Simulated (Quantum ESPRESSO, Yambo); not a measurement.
Related calculations, starting from SnS (puckered monolayer (GeS type)).

The cell holds 4 atoms: 2 Sn and 2 S. Cell: a = 4.294 Å, b = 4.084 Å, c = 14.000 Å, α = 90.0°, β = 90.0°, γ = 90.0°. Vacuum lies along c.

```xyz
4
Lattice="4.2938 0.0000 0.0000 0.0000 4.0839 0.0000 0.0000 0.0000 14.0000" Properties=species:S:1:pos:R:3
Sn    0.3772    0.0000    8.4217
S     2.1991    2.0419    8.1551
Sn    2.5240    2.0419    5.5783
S     0.0522    0.0000    5.8449
```

The structure was relaxed with PBE. The runs that relaxed it are not among those shown.

Bethe-Salpeter runs on one mesh (6×6×1) under biaxial strain per length, each on levels shifted by its own G0W0 run. Program: Yambo 5.3.0.

```csv
run,strain (%),binding (eV),lowest exciton (eV)
-2 %,-2,0.774,1.688
+0 %,0,0.825,2.007
+1 %,1,0.820,2.050
+2 %,2,0.837,2.065
```

Fit the last column against the strain by a parabola and predict the withheld run, -1 % (strain = -1). How good is the prediction?

A parabola y = a + b x + c x² by least squares on 4 rows; the slopes between neighbouring rows, +0.1595, +0.0431 and +0.0145 eV per %, show how far the series bends.

lowest exciton: 1.999 +0.0928 x −0.0310 x² eV, with an r.m.s. residual of 0.007 eV. It predicts 1.876 eV; the run gave 1.855 eV, a miss of −0.021 eV, 6 % of the range of the series. The prediction is good.

At zero strain the line moves by +93 meV per % and the binding by +15, so the direct gap moves by their sum, +108. One mesh does not settle the size of the binding.

Limits: not at the basis limit; no spin-orbit coupling.

Measured cost of this study's runs, whether or not they are used above (PBE, SnS, 4 atoms, cutoff 84 Ry), on shared hosts:

| program | run | k-mesh | bands | empty bands | hardware | runs | wall time |
| --- | --- | --- | --- | --- | --- | --- | --- |
| Quantum ESPRESSO's pw.x | SCF | 8×8×1 | – | – | 4 MPI ranks of Arm Neoverse V2 | 5 | 70 to 77 s each |
| Quantum ESPRESSO's pw.x | states at fixed density | 6×6×1 | 97 | – | 4 MPI ranks of Arm Neoverse V2 | 5 | 60 to 73 s each |

Each time is that of one step. Some steps read the files of earlier runs, which need not all be listed here.

[Paths, hosts, dates, memory and timing lines, banners, echoed tables and standing remarks are left out of the program output.]

[Logs are printed without paths, hosts, clocks, repeated set-up lines and the standing remarks that a program may print on its own settings, such as how far it seeks lower states.]

[Runs of the session that timed out or met a known fault of the program may be left out.]

[Hosts, paths, dates, database ids (printed as entryN), source tags and the programs' standing remarks are cut or masked in the printed files.]

[This study's Quantum ESPRESSO runs used version 7.5.]
